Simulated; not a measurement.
# Mg chain started as a dimerised line: period, moment and channels by functional, part 3 of 4

Wanted: the relaxed geometry and the open channels of the Mg chain started as a dimerised line, by several methods.

DFT PBE, plane waves, PAW; relaxation of a chain's period (the session's first sound run).

So far, conductance of the lead as this run defines it (G₀): step 3 (the wire at its relaxed period, level PBE, k-mesh 1×1×13) 4.0e-4; step 5 (LDA, another cell, k-mesh 1×1×14) 0.00318.

## 6. Relaxing the period

This step: DFT RPBE, plane waves, PAW; relaxation of a chain's period.

The relaxation is repeated under another functional. RPBE strengthens the exchange enhancement and tends to longer, weaker bonds than PBE.

Contents of input.yaml:

```yaml
crystal:
  lattice:
    - [7.5, 0.0, 0.0]
    - [0.0, 7.5, 0.0]
    - [0.0, 0.0, 5.358]
  atoms:
    - { symbol: Mg, position: [0.5, 0.5, 0.0], spin: 0.5 }
    - { symbol: Mg, position: [0.5, 0.5, 0.45], spin: 0.5 }
magnetization:
  spin_polarized: true
kpoints:
  mp_grid: { grid: [1, 1, 15] }
scf:
  occupations: { method: fermi_dirac, width: 0.05 }
hamiltonian:
  xc: rpbe
relax:
  cell: { fix: [a, b, alpha, beta, gamma] }
  max_steps: 60
```

The run is started by

```bash
$ dft run input.yaml --threads 4 --pin off --max-ram 8192MiB --backend cpu --events-out ev --progress --plain --runs-dir out
```

Numbers of over 12 decimals in the logs are rounded to 6 here.

Log:

```text
[...]
Crystal: 2 atoms, lattice volume = 301.387 Å³
Basis set: ecut = 420 eV, 5929 PW (Γ), exchange–correlation on 108×108×72 points (8 copies of the dense FFT grid, shifted against one another)
Bands: 15, of which v1, the nominal top of the filled ones, is band 10 counted from 1 (9 counted from 0)
Symmetry: 16 space group operations
[...]
0.000000      -0.245832       0.000000
        0.000000       0.000000       0.010105
  P = ⅓ Tr σ = -0.1605 GPa (-1.605 kbar)
--- Relaxed structure (6 steps of the walk, 6 accepted, 2 SCFs on fresh bases) ---
[...]
cell:  # Å, volume = 351.0110 Å³
    - [7.5, 0.0, 0.0]
    - [0.0, 7.5, 0.0]
    - [0.0, 0.0, 6.240196]
  atoms:
    - { symbol: Mg, position: [0.5, 0.5, -0.025001] }
    - { symbol: Mg, position: [0.5, 0.5, 0.475001] }
[key lines of the parts left out:]
SCF converged after 8 iterations
Magnetization: 0.0000 μB (10.0000 up, 10.0000 down)
Free energy (F): -3851.116061 eV
Fermi energy:    -1.036226 eV
```

Elapsed: 12 s, on 4 threads of Arm Neoverse V2, shared host; peak memory 0.53 GiB.

Step by step:

```csv
step,energy less that of the first step (eV),largest force component (eV/Å),pressure (GPa),volume (Å³)
1,0.0000,2.6712,1.32,301.39
2,-0.5694,0.5135,0.72,313.42
3,-0.7609,0.0833,0.28,328.11
4,-0.8364,0.0188,-0.05,343.17
5,-0.8438,0.0001,-0.15,349.36
6*,-0.8459,0.0001,-0.14,349.36
7,-0.8463,0.0001,-0.16,351.01
8*,-0.8463,0.0001,-0.16,351.01
```

Relaxation steps marked * repeat the geometry before them on a plane-wave basis chosen anew for their cell, so energy and pressure can jump there.

The run keeps the 16 symmetry operations that it works with, so distortions that break them were not tested.

```csv
cell as run,before,after,change
c (Å),5.358,6.240,+16.5 %
```

The atoms that moved most (Å, along periodic axes as changes of fractional coordinates times the final cell, across vacuum about the mean position):

```csv
atom,dx,dy,dz,length
Mg1,0.000,0.000,-0.156,0.156
Mg2,0.000,0.000,0.156,0.156
```

Final coordinates:

```xyz
2
Lattice="7.5000 0.0000 0.0000 0.0000 7.5000 0.0000 0.0000 0.0000 6.2402" Properties=species:S:1:pos:R:3
Mg    3.7500    3.7500   -0.1560
Mg    3.7500    3.7500    2.9641
```

The cell's length comes to 6.240 Å, +0.9 % against the first run, with no moment. The two atoms stand evenly on a line, so the true period is half of it. That is +16 % against the start, more than a small adjustment.

The cell grew by 16.5 % in its periodic edges. From the first step to the last the energy fell by 0.846 eV, across changes of basis, and the largest move was 0.16 Å (Mg1 and 1 other atom alike).

## 7. The perfect wire, level RPBE, k-mesh 1×1×13

This step: DFT RPBE, plane waves, PAW; channels and complex bands of a perfect chain.

The channels are counted again under RPBE, at the period that it gave.

Contents of input.yaml:

```yaml
crystal:
  lattice:
    - [7.5, 0.0, 0.0]
    - [0.0, 7.5, 0.0]
    - [0.0, 0.0, 6.2401957916]
  atoms:
    - { symbol: Mg, position: [0.5, 0.5, 0.974998603] }
    - { symbol: Mg, position: [0.5, 0.5, 0.475001397] }
kpoints:
  mp_grid: { grid: [1, 1, 13] }
  band_path: { path: ["Γ", Z], npoints: 60 }
scf:
  occupations: { method: fermi_dirac, width: 0.05 }
hamiltonian:
  xc: rpbe
output:
  transmission:
    e_range: [-2, 2]
    de: 0.035
    kmesh: [1, 1]
    reduced_basis: true
    leads: [[0, 0]]
  dos: { projected: true, e_range: [-6, 4] }
```

Log:

```text
[...]
Crystal: 2 atoms, lattice volume = 351.011 Å³
Basis set: ecut = 420 eV, 6853 PW (Γ)
Bands: 14, of which v1, the nominal top of the filled ones, is band 10 counted from 1 (9 counted from 0)
Symmetry: 32 space group operations
[...]
k-points: 7 of 13
[...]
k-point 6: bands = [... 6 lower, -44.9673, -44.9648, -3.9495, -3.6560, 0.0629, 0.0629, 0.3460, 0.3460]
--- Transmission ---
  basis      : 497 plane waves across, 8 finite elements along
  points     : 1, standing for a mesh of 1 x 1
[...]
crystal 0  : Mg2, at the sites [0, 0], period 6.2402 Å: whole cells are its period
[...]
filled         : 0.0 meV over the level at which it is neutral
    channels       : 0.000000e0 a spin
[...]
slowest decay  : 0.0373 /Å at (0.0000, 0.0000)
[key lines of the parts left out:]
SCF converged after 6 iterations
Free energy (F): -3851.115607 eV
Fermi energy:    -1.032744 eV
```

It took 30 s on 4 threads; peak memory 0.54 GiB; 1.7 min of CPU time.

Open channels of the lead, one spin against energy, zero at the Fermi level:

energy (eV), open channels of the lead, one spin and a bar:
```
   -2.000       1.00 ########
   -1.790       1.00 ########
   -1.615       1.00 ########
   -1.405       1.00 ########
   -1.195       1.00 ########
   -0.985       1.00 ########
   -0.810       1.00 ########
   -0.600       1.00 ########
   -0.390       1.00 ########
   -0.215       0.00 
   -0.005       0.00 
    0.205       0.00 
    0.415       3.00 ######################
    0.590       3.00 ######################
    0.800       3.00 ######################
    1.010       3.00 ######################
    1.185       3.00 ######################
    1.395       3.00 ######################
    1.605       4.00 ##############################
    1.815       4.00 ##############################
```

At the computed energy nearest the Fermi level there are 0 channels a spin, and the thermal average gives 1.4e-4 G₀; the gap is 0.53 eV.

## 8. The relaxed wire

This step: DFT PBEsol, plane waves, PAW; relaxation of a chain's period.

The relaxation is repeated under another functional. PBEsol weakens PBE's gradient terms and usually lands between LDA and PBE.

Contents of input.yaml:

```yaml
crystal:
  lattice:
    - [7.5, 0.0, 0.0]
    - [0.0, 7.5, 0.0]
    - [0.0, 0.0, 5.358]
  atoms:
    - { symbol: Mg, position: [0.5, 0.5, 0.0], spin: 0.5 }
    - { symbol: Mg, position: [0.5, 0.5, 0.45], spin: 0.5 }
magnetization:
  spin_polarized: true
kpoints:
  mp_grid: { grid: [1, 1, 15] }
scf:
  occupations: { method: fermi_dirac, width: 0.05 }
hamiltonian:
  xc: pbesol
relax:
  cell: { fix: [a, b, alpha, beta, gamma] }
  max_steps: 60
```

Log:

```text
[...]
Crystal: 2 atoms, lattice volume = 301.387 Å³
Basis set: ecut = 420 eV, 5929 PW (Γ), exchange–correlation on 108×108×72 points (8 copies of the dense FFT grid, shifted against one another)
Bands: 15, of which v1, the nominal top of the filled ones, is band 10 counted from 1 (9 counted from 0)
Symmetry: 16 space group operations
[...]
0.000000      -0.241892       0.000000
        0.000000       0.000000       0.005712
  P = ⅓ Tr σ = -0.1594 GPa (-1.594 kbar)
--- Relaxed structure (6 steps of the walk, 6 accepted, 2 SCFs on fresh bases) ---
[...]
cell:  # Å, volume = 346.1299 Å³
    - [7.5, 0.0, 0.0]
    - [0.0, 7.5, 0.0]
    - [0.0, 0.0, 6.153421]
  atoms:
    - { symbol: Mg, position: [0.5, 0.5, -0.025006] }
    - { symbol: Mg, position: [0.5, 0.5, 0.475006] }
[key lines of the parts left out:]
SCF converged after 7 iterations
Magnetization: -0.0000 μB (10.0000 up, 10.0000 down)
Free energy (F): -3821.413368 eV
Fermi energy:    -1.068806 eV
```

Wall time 11 s (4 threads); peak memory 0.52 GiB.

Relaxation path:

```csv
step,energy less that of the first step (eV),largest force component (eV/Å),pressure (GPa),volume (Å³)
1,0.0000,2.5459,1.15,301.39
2,-0.4691,0.4187,0.70,309.76
3,-0.6481,0.0251,0.27,324.46
4,-0.7190,0.0032,-0.06,339.53
5,-0.7245,0.0001,-0.15,344.89
6*,-0.7262,0.0001,-0.14,344.89
7,-0.7265,0.0003,-0.16,346.13
8*,-0.7265,0.0003,-0.16,346.13
```

Relaxation steps marked * repeat the geometry before them on a plane-wave basis chosen anew for their cell, so energy and pressure can jump there.

The run keeps the 16 symmetry operations that it works with, so distortions that break them were not tested.

```csv
cell as run,before,after,change
c (Å),5.358,6.153,+14.8 %
```

The atoms that moved most (Å, along periodic axes as changes of fractional coordinates times the final cell, across vacuum about the mean position):

```csv
atom,dx,dy,dz,length
Mg1,0.000,0.000,-0.154,0.154
Mg2,0.000,0.000,0.154,0.154
```

The relaxed structure:

```
Mg
1.0
     7.50000    0.00000    0.00000
     0.00000    7.50000    0.00000
     0.00000    0.00000    6.15342
Mg
2
Cartesian
  3.7500 3.7500 -0.1539
  3.7500 3.7500 2.9229
```

The cell's length comes to 6.153 Å, -0.5 % against the first run, with no moment. The two atoms stand evenly on a line, so the true period is half of it. That is +15 % against the start, more than a small adjustment.

The cell grew by 14.8 % in its periodic edges. From the first step to the last the energy fell by 0.726 eV, across changes of basis, and the largest move was 0.15 Å (Mg1 and 1 other atom alike).

## 9. The wire at its relaxed period, level PBEsol, k-mesh 1×1×14

This step: DFT PBEsol, plane waves, PAW; channels and complex bands of a perfect chain.

The channels are counted again under PBEsol, at the period that it gave.

Contents of input.yaml:

```yaml
crystal:
  lattice:
    - [7.5, 0.0, 0.0]
    - [0.0, 7.5, 0.0]
    - [0.0, 0.0, 6.15342053]
  atoms:
    - { symbol: Mg, position: [0.5, 0.5, 0.974993901] }
    - { symbol: Mg, position: [0.5, 0.5, 0.475006099] }
kpoints:
  mp_grid: { grid: [1, 1, 14] }
  band_path: { path: ["Γ", Z], npoints: 60 }
scf:
  occupations: { method: fermi_dirac, width: 0.05 }
hamiltonian:
  xc: pbesol
output:
  transmission:
    e_range: [-2, 2]
    de: 0.035
    kmesh: [1, 1]
    reduced_basis: true
    leads: [[0, 0]]
  dos: { projected: true, e_range: [-6, 4] }
```

Log:

```text
[...]
Crystal: 2 atoms, lattice volume = 346.130 Å³
Basis set: ecut = 420 eV, 6733 PW (Γ)
Bands: 14, of which v1, the nominal top of the filled ones, is band 10 counted from 1 (9 counted from 0)
Symmetry: 32 space group operations
[...]
k-points: 8 of 14
[...]
k-point 7: bands = [... 6 lower, -44.8883, -44.8883, -3.8696, -3.8696, 0.1416, 0.1416, 0.1416, 0.1416]
--- Transmission ---
  basis      : 497 plane waves across, 8 finite elements along
  points     : 1, standing for a mesh of 1 x 1
[...]
crystal 0  : Mg2, at the sites [0, 0], period 6.1534 Å: whole cells are its period
[...]
filled         : 0.0 meV over the level at which it is neutral
    channels       : 0.000000e0 a spin
[...]
slowest decay  : 0.0353 /Å at (0.0000, 0.0000)
[key lines of the parts left out:]
SCF converged after 6 iterations
Free energy (F): -3821.413171 eV
Fermi energy:    -1.066926 eV
```

Wall time 27 s (4 threads); peak memory 0.55 GiB.

The open channels of the lead, one spin by energy, zero at the Fermi level:

energy (eV), open channels of the lead, one spin and a bar:
```
   -2.000       1.00 ########
   -1.895       1.00 ########
   -1.790       1.00 ########
   -1.685       1.00 ########
   -1.615       1.00 ########
   -1.510       1.00 ########
   -1.405       1.00 ########
   -1.300       1.00 ########
   -1.195       1.00 ########
   -1.090       1.00 ########
   -0.985       1.00 ########
   -0.915       1.00 ########
   -0.810       1.00 ########
   -0.705       1.00 ########
   -0.600       1.00 ########
   -0.495       1.00 ########
   -0.390       1.00 ########
   -0.285       1.00 ########
   -0.215       1.00 ########
   -0.110       0.00 
   -0.005       0.00 
    0.100       0.00 
    0.205       0.00 
    0.310       2.00 ###############
    0.415       3.00 ######################
    0.485       3.00 ######################
    0.590       3.00 ######################
    0.695       3.00 ######################
    0.800       3.00 ######################
    0.905       3.00 ######################
    1.010       3.00 ######################
    1.115       3.00 ######################
    1.185       3.00 ######################
    1.290       3.00 ######################
    1.395       3.00 ######################
    1.500       3.00 ######################
    1.605       3.00 ######################
    1.710       3.00 ######################
    1.815       4.00 ##############################
    1.885       4.00 ##############################
```

At the computed energy nearest the Fermi level there are 0 channels a spin, and the thermal average gives 8.3e-4 G₀; the gap is 0.44 eV.

Between step 5 and this run (PBEsol and another cell) the value for the conductance of the lead as this run defines it moves from 0.00318 G₀ to 8.3e-4 G₀ (-74 %).

## 10. Comparing the runs

Times are for 4 threads of Arm Neoverse V2, shared host. The series side by side:

```csv
no.,level,conductance of the lead as this run defines it (G₀),time,memory (GiB)
1,PBE,4.04e-4,26 s,0.56
2,LDA,0.003180,25 s,0.53
3,RPBE,1.38e-4,30 s,0.54
4,PBEsol,8.32e-4,27 s,0.55
```

The runs together. Open channels of the lead against energy, zero at the Fermi level:

```csv
energy (eV),PBE,LDA,RPBE,PBEsol
-2.000,1,1,1,1
-1.790,1,1,1,1
-1.615,1,1,1,1
-1.405,1,1,1,1
-1.195,1,1,1,1
-0.985,1,1,1,1
-0.810,1,1,1,1
-0.600,1,1,1,1
-0.390,1,1,1,1
-0.215,1,1,0,1
-0.005,0,0,0,0
0.205,0,0,0,0
0.415,3,3,3,3
0.590,3,3,3,3
0.800,3,3,3,3
1.010,3,3,3,3
1.185,3,3,3,3
1.395,3,3,3,3
1.605,3,4,4,3
1.815,4,4,4,4
```

## 11. The relaxed wire, cutoff 1142.88 eV

This step: DFT PBE, plane waves, norm-conserving; relaxation of a chain's period.

The same functional on other atomic datasets tests how far the result hangs on the treatment of the cores. Against the first PBE run of this kind, the cutoff is 1142.88 eV against 420.

Contents of input.yaml:

```yaml
crystal:
  lattice:
    - [7.5, 0.0, 0.0]
    - [0.0, 7.5, 0.0]
    - [0.0, 0.0, 5.358]
  atoms:
    - { symbol: Mg, position: [0.5, 0.5, 0.0], spin: 0.5 }
    - { symbol: Mg, position: [0.5, 0.5, 0.45], spin: 0.5 }
magnetization:
  spin_polarized: true
kpoints:
  mp_grid: { grid: [1, 1, 15] }
scf:
  occupations: { method: fermi_dirac, width: 0.05 }
hamiltonian:
  xc: pbe
  pseudopotentials: { kind: nc, accuracy: standard }
relax:
  cell: { fix: [a, b, alpha, beta, gamma] }
  max_steps: 60
```

Log:

```text
[...]
Crystal: 2 atoms, lattice volume = 301.387 Å³
Basis set: ecut = 1142.878222 eV, 26453 PW (Γ), exchange–correlation on 180×180×120 points (8 copies of the dense FFT grid, shifted against one another)
Bands: 15, of which v1, the nominal top of the filled ones, is band 10 counted from 1 (9 counted from 0)
Symmetry: 16 space group operations
[...]
-0.000000      -0.243841       0.000000
       -0.000000       0.000000       0.013072
  P = ⅓ Tr σ = -0.1582 GPa (-1.582 kbar)
--- Relaxed structure (8 steps of the walk, 8 accepted, 2 SCFs on fresh bases) ---
[...]
cell:  # Å, volume = 347.8010 Å³
    - [7.5, 0.0, 0.0]
    - [0.0, 7.5, 0.0]
    - [0.0, 0.0, 6.183129]
  atoms:
    - { symbol: Mg, position: [0.5, 0.5, -0.024963] }
    - { symbol: Mg, position: [0.5, 0.5, 0.474963] }
[key lines of the parts left out:]
SCF converged after 6 iterations
Magnetization: -0.0000 μB (10.0000 up, 10.0000 down)
Free energy (F): -3230.147167 eV
Fermi energy:    -1.071150 eV
```

Elapsed: 53 s, on 4 threads; peak memory 1.2 GiB.

The cell's length comes to 6.183 Å, -0.0 % against the first run, with no moment. The two atoms stand evenly on a line, so the true period is half of it. That is +15 % against the start, more than a small adjustment.

## 12. The relaxed wire

This step: DFT PBE, plane waves, PAW; relaxation of a chain's period.

No moment formed, so a run without spin should agree; this checks it and saves time.

input.yaml, the sections that differ from step 11:

```yaml
crystal:
  lattice:
    - [7.5, 0.0, 0.0]
    - [0.0, 7.5, 0.0]
    - [0.0, 0.0, 5.358]
  atoms:
    - { symbol: Mg, position: [0.5, 0.5, 0.0] }
    - { symbol: Mg, position: [0.5, 0.5, 0.45] }
hamiltonian:
  xc: pbe
# kpoints, scf, relax: as in step 11
# magnetization: removed
```

Log:

```text
[...]
Crystal: 2 atoms, lattice volume = 301.387 Å³
Basis set: ecut = 420 eV, 5929 PW (Γ), exchange–correlation on 108×108×72 points (8 copies of the dense FFT grid, shifted against one another)
Bands: 14, of which v1, the nominal top of the filled ones, is band 10 counted from 1 (9 counted from 0)
Symmetry: 16 space group operations
[...]
k-points: 8 of 15
[...]
-0.244023       0.000000       0.000000
        0.000000      -0.244023       0.000000
        0.000000       0.000000       0.007407
  P = ⅓ Tr σ = -0.1602 GPa (-1.602 kbar)
--- Relaxed structure (6 steps of the walk, 6 accepted, 2 SCFs on fresh bases) ---
[...]
cell:  # Å, volume = 347.9048 Å³
    - [7.5, 0.0, 0.0]
    - [0.0, 7.5, 0.0]
    - [0.0, 0.0, 6.184974]
  atoms:
    - { symbol: Mg, position: [0.5, 0.5, -0.025001] }
    - { symbol: Mg, position: [0.5, 0.5, 0.475001] }
[key lines of the parts left out:]
SCF converged after 6 iterations
Free energy (F): -3845.232959 eV
Fermi energy:    -1.065904 eV
```

It took 4.2 s on 4 threads; peak memory 0.46 GiB.

The cell's length comes to 6.185 Å, +0.0 % against the first run, with spin left out. The two atoms stand evenly on a line, so the true period is half of it. That is +15 % against the start, more than a small adjustment.

## 13. Comparing the runs

Times are for 4 threads of Arm Neoverse V2, shared host. The series side by side:

```csv
no.,level,cell length along the wire (Å),time,memory (GiB)
1,PBE,6.185,11 s,0.53
2,LDA,6.076,6.3 s,0.46
3,RPBE,6.240,12 s,0.53
4,PBEsol,6.153,11 s,0.52
5,"PBE, NC files",6.183,53 s,1.2
6,"PBE, no spin",6.185,4.2 s,0.46
```

(Continued in part 4 of 4.)

[Logs are printed without paths, hosts, clocks, repeated set-up lines and the standing remarks that a program may print on its own settings, such as how far it seeks lower states.]

[Hosts, paths, dates, database ids (printed as entryN), source tags and the programs' standing remarks are cut or masked in the printed files.]
